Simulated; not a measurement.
# The stack of 1T-SnS2 under 1T-ZrS2, upper layer turned by 180° under a gate, part 3 of 3

Wanted: Fermi level and gate voltage of the stack of 1T-SnS2 under 1T-ZrS2, upper layer turned by 180° as it is charged.

Plane-wave DFT, PBE-D3(BJ), built-in PAW.

So far. Step 7 (Gated layer, added electrons -8×10¹³ per cm²): Against the uncharged case this takes -6.60 V.

## Step 8: Gated layer, added electrons 15×10¹³ per cm²

The input, input.yaml:

```yaml
crystal:
  lattice:
    - [3.6555596917, 0.0, 0.0]
    - [-1.8277798458, 3.165807558, 0.0]
    - [0.0, 0.0, 46.821583333]
  atoms:
    - { symbol: S, position: [0.6666666667, 0.3333333333, 0.4057957601] }
    - { symbol: Sn, position: [0.0, 0.0, 0.4375516029] }
    - { symbol: S, position: [0.3333333333, 0.6666666667, 0.469245254] }
    - { symbol: S, position: [0.6666666667, 0.3333333333, 0.5321324149] }
    - { symbol: Zr, position: [0.3333333333, 0.6666666667, 0.5631421229] }
    - { symbol: S, position: [0.0, 0.0, 0.5942042399] }
  periodic: [true, true, false]
  symmetry: { detect: true }
total_charge: -0.173592
kpoints:
  mp_grid: { grid: [36, 36, 1] }
  band_path:
    path: [[0, 0, 0], [0.5, 0, 0], [0.33333333, 0.33333333, 0], [0, 0, 0]]
    npoints: 16
hamiltonian:
  xc: pbe
  dispersion: d3bj
scf:
  occupations: { method: fermi_dirac, width: 0.05 }
  convergence: { dr2_threshold: 1.0e-10 }
output:
  forces: true
  eigenvalues: true
  dos: { projected: true, e_range: [-3, 3], de: 0.01 }
  write_potential: true
  write_density: true
  volumetric_format: npy
  elf: true
external_charges:
  - { charge: 0, barrier: 10, axis: 3, height: 31.322, sigma: 0.25 }
  - { charge: 0.173592, axis: 3, height: 32.822, sigma: 0.5 }
```

Command:

```bash
dft run input.yaml --threads 4 --pin off --max-ram 6144MiB --backend cpu --events-out ev --progress --plain --runs-dir out
```

Numbers of over 12 decimals in the logs are rounded to 6 here.

Log:

```text
[...]
Crystal: 6 atoms, lattice volume = 541.857 Å³
Basis set: ecut = 420 eV, 10429 PW (Γ), exchange–correlation on 50×50×640 points (8 copies of the dense FFT grid, shifted against one another)
Bands: 32, of which v1, the nominal top of the filled ones, is band 25 counted from 1 (24 counted from 0)
Symmetry: 6 space group operations
[...]
k-points: 127 of 1296 (time reversal used)
[...]
--- Band table (eV; the first three rows and the last of 127) ---
  k-point 0: bands = [... 21 lower, -1.4053, -1.4053, -1.2900, -1.2900, 0.4972, 0.4972, 1.0392, 1.4471, ... 3 higher]
  k-point 1: bands = [... 21 lower, -1.4407, -1.3987, -1.3451, -1.3087, 0.5091, 0.5274, 1.0653, 1.4682, ... 3 higher]
  k-point 2: bands = [... 21 lower, -1.5443, -1.4863, -1.4190, -1.3302, 0.5335, 0.6121, 1.1330, 1.5281, ... 3 higher]
  k-point 126: bands = [... 21 lower, -3.0984, -2.9649, -1.9065, -1.9037, 1.2351, 1.2955, 1.9268, 1.9322, ... 3 higher]
[key lines of the parts left out:]
SCF converged after 15 iterations
Free energy (F): -13823.817342 eV
Fermi energy:    -0.022301 eV
```

Wall time 1.8 min (4 threads of Intel Xeon 6975P-C (Granite Rapids), shared host); peak memory 1.9 GiB; 6.2 min of CPU time.

Running mean over a fixed 2.8 Å (it still follows the layers) of the planar mean; beyond a gate it holds the 10 eV model barrier. Electron's electrostatic potential energy less the Fermi level against z:

```csv
z (Å),electron's electrostatic potential energy less the Fermi level (eV)
4,5.49
5,5.49
6,5.49
7,5.49
8,5.49
9,5.49
10,5.49
11,5.49
12,5.49
13,5.49
14,5.49
15,5.49
16,5.46
17,4.80
18,1.21
19,-2.40
20,-4.61
21,-4.60
22,-2.41
23,0.370
24,0.0713
25,-4.90
26,-8.93
27,-8.63
28,-3.55
29,0.292
30,2.06
31,3.30
32,4.49
33,5.33
34,4.67
35,4.56
36,4.56
37,4.56
38,4.56
39,4.56
40,4.56
41,4.56
42,4.56
43,4.56
```

Against the uncharged case this takes +11.35 V.

## Step 9: Gated layer, added electrons -15×10¹³ per cm²

Changes to input.yaml since step 8:

```diff
@@ -14,3 +14,3 @@
   symmetry: { detect: true }
-total_charge: -0.173592
+total_charge: 0.173592
 kpoints:
@@ -36,2 +36,2 @@
   - { charge: 0, barrier: 10, axis: 3, height: 31.322, sigma: 0.25 }
-  - { charge: 0.173592, axis: 3, height: 32.822, sigma: 0.5 }
+  - { charge: -0.173592, axis: 3, height: 32.822, sigma: 0.5 }
```

Log:

```text
[...]
Crystal: 6 atoms, lattice volume = 541.857 Å³
Basis set: ecut = 420 eV, 10429 PW (Γ), exchange–correlation on 50×50×640 points (8 copies of the dense FFT grid, shifted against one another)
Bands: 31, of which v1, the nominal top of the filled ones, is band 25 counted from 1 (24 counted from 0)
Symmetry: 6 space group operations
[...]
k-points: 127 of 1296 (time reversal used)
[...]
k-point 0: bands = [... 21 lower, -12.6076, -12.4029, -11.9381, -11.9381, -10.2191, -10.2191, -9.9532, -9.1755, ... 2 higher]
  k-point 1: bands = [... 21 lower, -12.5948, -12.3810, -11.9965, -11.9637, -10.2059, -10.1879, -9.9157, -9.1627, ... 2 higher]
  k-point 2: bands = [... 21 lower, -12.5678, -12.3329, -12.1533, -12.0343, -10.1763, -10.1007, -9.8182, -9.1260, ... 2 higher]
  k-point 126: bands = [... 21 lower, -13.6014, -13.4970, -13.0859, -13.0119, -9.8933, -9.4685, -8.7446, -8.6753, ... 2 higher]
[key lines of the parts left out:]
SCF converged after 17 iterations
Free energy (F): -13821.734025 eV
Fermi energy:    -12.095846 eV
```

The job ended after 1.7 min (4 threads; peak memory 1.9 GiB; 6.2 min of CPU time).

Against the uncharged case this takes -11.94 V.

## Step 10: The series together

This step: plane-wave DFT, PBE-D3(BJ), built-in PAW; charging by gates.

The potential behind each gate is read from every run and counted from the uncharged case.

Voltage on the gate against the layer's Fermi level, from the uncharged case. Table of gate voltage by added electrons:

```csv
added electrons (10¹³ per cm²),gate voltage (V)
-15.0,-11.9
-8.0,-6.60
-3.0,-2.79
0.0,0
3.0,2.76
8.0,6.45
15.0,11.4
```

Charge step over voltage step between neighbouring densities. Table of total capacitance by added electrons:

```csv
added electrons (10¹³ per cm²),total capacitance (µF/cm²)
-11.50,2.10
-5.50,2.10
-1.50,1.72
1.50,1.74
5.50,2.17
11.50,2.29
```

Work function of the face away from the gate. The work function of the far face by added electrons:

```csv
added electrons (1e13 /cm²),work function of the far face (eV)
-15.0,6.34
-8.0,6.43
-3.0,6.47
0.0,5.96
3.0,5.49
8.0,5.49
15.0,5.49
```

By hand: 10¹³ electrons per cm² are 0.001 e/Å², which by Gauss's law end a field of 0.181 V/Å. At 15×10¹³ holes per cm² the field towards a gate is 2.714 V/Å, which over the 5 Å from the outer atoms would drop 13.57 V; the run needs 11.94 V.

## Step 11: The same run with other settings

This step: plane-wave DFT, PBE-D3(BJ), built-in PAW.

A run with a changed input: it repeats the earlier run at 3 × 10¹³ added electrons per cm² with crystal.symmetry from detect: true to detect: false and kpoints.mp_grid.shift to [0.5, 0.5, 0.0].

Changes to input.yaml since step 9:

```diff
@@ -13,6 +13,6 @@
   periodic: [true, true, false]
-  symmetry: { detect: true }
-total_charge: 0.173592
+  symmetry: { detect: false }
+total_charge: -0.034718
 kpoints:
-  mp_grid: { grid: [36, 36, 1] }
+  mp_grid: { grid: [36, 36, 1], shift: [0.5, 0.5, 0.0] }
   band_path:
@@ -29,3 +29,2 @@
   eigenvalues: true
-  dos: { projected: true, e_range: [-3, 3], de: 0.01 }
   write_potential: true
@@ -33,5 +32,4 @@
   volumetric_format: npy
-  elf: true
 external_charges:
   - { charge: 0, barrier: 10, axis: 3, height: 31.322, sigma: 0.25 }
-  - { charge: -0.173592, axis: 3, height: 32.822, sigma: 0.5 }
+  - { charge: 0.034718, axis: 3, height: 32.822, sigma: 0.5 }
```

Log:

```text
[...]
Crystal: 6 atoms, lattice volume = 541.857 Å³
Basis set: ecut = 420 eV, 10429 PW (Γ), exchange–correlation on 50×50×640 points (8 copies of the dense FFT grid, shifted against one another)
Bands: 32, of which v1, the nominal top of the filled ones, is band 25 counted from 1 (24 counted from 0)
Symmetry: 1 space group operations
k-points: 648 of 1296 (time reversal used)
[...]
SCF iter   1: F=—  HF=-13825.251355 eV  |F-HF|=—  |Δ(HF+E_count)|=         —  Δρ=2.33e-2  dr2=4.57e0  ethr=3.10e-3  ⟨swp⟩=17.7  Hψ=174003  notcnv=0  defer=9
[...]
SCF iter  15: F=-13823.923660 eV  HF=-13823.923660 eV  |F-HF|=2.47e-10  |Δ(HF+E_count)|=   1.02e-9  Δρ=3.73e-8  dr2=3.38e-11  ethr=1.00e-12  ⟨swp⟩=25.6  Hψ=187273  notcnv=0
SCF 1 converged in 15 iterations: F = -13823.923660 eV  dr2 = 3.38e-11
[...]
SCF converged after 15 iterations
the last check of whether an eigenvalue changes by more than its tolerance under the output density was not made (no_room)
Free energy (F): -13823.923660 eV
[...]
Internal energy: -13823.919463 eV  (E = F + TS)
E sigma→0 (E₀):  -13823.921561 eV
Entropy (-TS):   -0.004197 eV (-0.700 meV/atom)
Fermi energy:    -4.315240 eV
[...]
--- Forces (eV/Å), atoms and charges each counted from 1 ---
  atom   1  S     -0.00000008     0.00000005     0.00368103
  atom   2  Sn     0.00000006    -0.00000004    -0.00973062
  atom   3  S     -0.00000016     0.00000010     0.00899541
  atom   4  S     -0.00000094     0.00000054     0.02176664
  atom   5  Zr    -0.00000041     0.00000024    -0.12526629
  atom   6  S      0.00000154    -0.00000089     0.10451900
  external charge   1     0.00000000     0.00000000     0.00545833
  external charge   2     0.00000000     0.00000000    -0.00942245
  max |Σ_I F_I| component, the external charges' with the atoms': 1.05e-6 eV/Å
--- Band table (eV; the first three rows and the last of 648) ---
  k-point 0: bands = [... 21 lower, -5.7140, -5.6830, -5.4401, -5.4148, -3.6708, -3.6590, -3.0836, -2.6566, ... 3 higher]
  k-point 1: bands = [... 21 lower, -5.7594, -5.6634, -5.5764, -5.4743, -3.6408, -3.5883, -3.0049, -2.6214, ... 3 higher]
  k-point 2: bands = [... 21 lower, -5.8087, -5.7254, -5.6495, -5.5582, -3.6128, -3.4722, -2.8909, -2.5643, ... 3 higher]
  k-point 647: bands = [... 21 lower, -6.6232, -6.3513, -6.1034, -5.8615, -4.3043, -3.8975, -1.9411, -1.6292, ... 3 higher]
```

Elapsed: 7.2 min, on 4 threads; peak memory 5.4 GiB.

This step gave:

| Property | Result |
| --- | --- |
| energy at zero smearing | -13823.9216 eV |
| potential beyond the upper barrier and gate, less the barrier, from the Fermi level | 3.144 eV |

Electronic bands along the path, in eV, zero at the Fermi level:

```csv
point,band 22,band 23,band 24,band 25,band 26,band 27,band 28,band 29
Γ,-1.38,-1.38,-1.08,-1.08,0.63,0.63,1.21,1.65
halfway,-1.94,-1.93,-1.46,-1.35,0.44,1.33,1.81,2.20
M,-2.31,-2.02,-1.79,-1.54,0.00,0.40,2.38,2.69
halfway,-2.90,-2.41,-1.95,-1.71,0.72,1.09,2.30,2.38
K,-2.94,-2.75,-1.88,-1.86,1.32,1.38,2.10,2.13
halfway,-2.48,-2.13,-1.64,-1.48,1.03,1.32,1.63,2.50
Γ,-1.38,-1.38,-1.08,-1.08,0.63,0.63,1.21,1.65
```

Force by atom:

```csv
atom,x (eV/Å),y (eV/Å),z (eV/Å),size
S1,0.000,0.000,0.004,0.004
Sn2,0.000,0.000,-0.010,0.010
S3,0.000,0.000,0.009,0.009
S4,0.000,0.000,0.022,0.022
Zr5,0.000,0.000,-0.125,0.125
S6,0.000,0.000,0.105,0.105
```

```csv
quantity,this run,earlier run,difference
"potential beyond the upper barrier and gate, less the barrier, from the Fermi level (eV)",3.144,3.144,-4.0e-5
```

Nothing in the table moves by 0.01 in its unit.

## Step 12: Varying the input: crystal.symmetry = {"detect": false}

Another changed input: it repeats the earlier run at 3 × 10¹³ added electrons per cm² with crystal.symmetry from detect: true to detect: false.

Changes to input.yaml since step 11:

```diff
@@ -16,3 +16,3 @@
 kpoints:
-  mp_grid: { grid: [36, 36, 1], shift: [0.5, 0.5, 0.0] }
+  mp_grid: { grid: [36, 36, 1] }
   band_path:
```

Log:

```text
[...]
Crystal: 6 atoms, lattice volume = 541.857 Å³
Basis set: ecut = 420 eV, 10429 PW (Γ), exchange–correlation on 50×50×640 points (8 copies of the dense FFT grid, shifted against one another)
Bands: 32, of which v1, the nominal top of the filled ones, is band 25 counted from 1 (24 counted from 0)
Symmetry: 1 space group operations
k-points: 650 of 1296 (time reversal used)
[...]
SCF iter   1: F=—  HF=-13825.251245 eV  |F-HF|=—  |Δ(HF+E_count)|=         —  Δρ=2.33e-2  dr2=4.56e0  ethr=3.10e-3  ⟨swp⟩=17.6  Hψ=173815  notcnv=0  defer=13
[...]
SCF iter  15: F=-13823.923661 eV  HF=-13823.923661 eV  |F-HF|=3.57e-10  |Δ(HF+E_count)|=  9.75e-10  Δρ=4.10e-8  dr2=4.37e-11  ethr=1.00e-12  ⟨swp⟩=25.7  Hψ=188813  notcnv=0
SCF 1 converged in 15 iterations: F = -13823.923661 eV  dr2 = 4.37e-11
[...]
SCF converged after 15 iterations
[...]
Free energy (F): -13823.923661 eV
[...]
Internal energy: -13823.919464 eV  (E = F + TS)
E sigma→0 (E₀):  -13823.921563 eV
Entropy (-TS):   -0.004197 eV (-0.699 meV/atom)
Fermi energy:    -4.315251 eV
[...]
--- Forces (eV/Å), atoms and charges each counted from 1 ---
  atom   1  S     -0.00000000     0.00000000     0.00368237
  atom   2  Sn     0.00000000    -0.00000000    -0.00973128
  atom   3  S     -0.00000000     0.00000000     0.00899504
  atom   4  S      0.00000000     0.00000000     0.02176648
  atom   5  Zr    -0.00000000    -0.00000000    -0.12526702
  atom   6  S      0.00000000     0.00000000     0.10451976
  external charge   1     0.00000000     0.00000000     0.00545833
  external charge   2     0.00000000     0.00000000    -0.00942245
  max |Σ_I F_I| component, the external charges' with the atoms': 1.24e-6 eV/Å
--- Band table (eV; the first three rows and the last of 650) ---
  k-point 0: bands = [... 21 lower, -5.6918, -5.6918, -5.3956, -5.3956, -3.6820, -3.6820, -3.1100, -2.6675, ... 3 higher]
  k-point 1: bands = [... 21 lower, -5.7212, -5.6797, -5.4549, -5.4208, -3.6682, -3.6507, -3.0752, -2.6530, ... 3 higher]
  k-point 2: bands = [... 21 lower, -5.7557, -5.6564, -5.6162, -5.4885, -3.6388, -3.5634, -2.9838, -2.6113, ... 3 higher]
  k-point 649: bands = [... 21 lower, -6.6249, -6.3402, -6.1067, -5.8575, -4.3167, -3.9123, -1.9351, -1.6216, ... 3 higher]
```

It took 5.6 min on 4 threads; peak memory 5.4 GiB.

The electronic bands at the labelled points (eV, zero at the Fermi level):

```csv
point,band 22,band 23,band 24,band 25,band 26,band 27,band 28,band 29
Γ,-1.38,-1.38,-1.08,-1.08,0.63,0.63,1.21,1.65
halfway,-1.94,-1.93,-1.46,-1.35,0.44,1.33,1.81,2.20
M,-2.31,-2.02,-1.79,-1.54,0.00,0.40,2.38,2.69
halfway,-2.90,-2.41,-1.95,-1.71,0.72,1.09,2.30,2.38
K,-2.94,-2.75,-1.88,-1.86,1.32,1.38,2.10,2.13
halfway,-2.48,-2.13,-1.64,-1.48,1.03,1.32,1.63,2.50
Γ,-1.38,-1.38,-1.08,-1.08,0.63,0.63,1.21,1.65
```

Force by atom:

```csv
atom,x (eV/Å),y (eV/Å),z (eV/Å),size
S1,0.000,0.000,0.004,0.004
Sn2,0.000,0.000,-0.010,0.010
S3,0.000,0.000,0.009,0.009
S4,0.000,0.000,0.022,0.022
Zr5,0.000,0.000,-0.125,0.125
S6,0.000,0.000,0.105,0.105
```

```csv
quantity,this run,earlier run,difference
"potential beyond the upper barrier and gate, less the barrier, from the Fermi level (eV)",3.144,3.144,0
```

Nothing in the table moves by 0.01 in its unit.

## Step 13: Results

- gap with uncharged gates: 1.06 eV
- gate voltage at 15×10¹³ holes per cm²: -11.94 V
- gate voltage at 15×10¹³ electrons per cm²: +11.35 V
- total capacitance near 11.5×10¹³ holes per cm²: 2.10 µF/cm²

**Reading.** Putting 15×10¹³ holes per cm² on the layer takes -11.94 V on the gate; how far the Fermi level moves against the bands is taken for single layers without spin and with an even electron count alone. Between the first holes and the first electrons the voltage runs over 5.55 V: the drop across the plates for that charge, plus the way of the Fermi level through the region of the 1.06 eV gap. The zero of the voltage lies where the smearing puts the uncharged Fermi level. Plates 5 Å apart would give 1.77 µF/cm² in vacuum; the computed total runs from 1.7 to 2.29 µF/cm². A value over that of the plates means that the screening charge has its centre outside the outer atoms; a low density of states works the other way. Few carriers sample few k-points, so the slopes at the lowest densities depend on the mesh and on the temperature. The gates are charged sheets behind model barriers, not atoms. Spin-orbit coupling is left out, which matters for the bands of elements this heavy.

[Logs are printed without paths, hosts, clocks, repeated set-up lines and the standing remarks that a program may print on its own settings, such as how far it seeks lower states.]

[Hosts, paths, dates, database ids (printed as entryN), source tags and the programs' standing remarks are cut or masked in the printed files.]

[Maps of the electrostatic potential energy from the program leave out the sawtooth potential of an applied field or a dipole correction, so their vacuum need not be flat; planar profiles and work functions include it.]
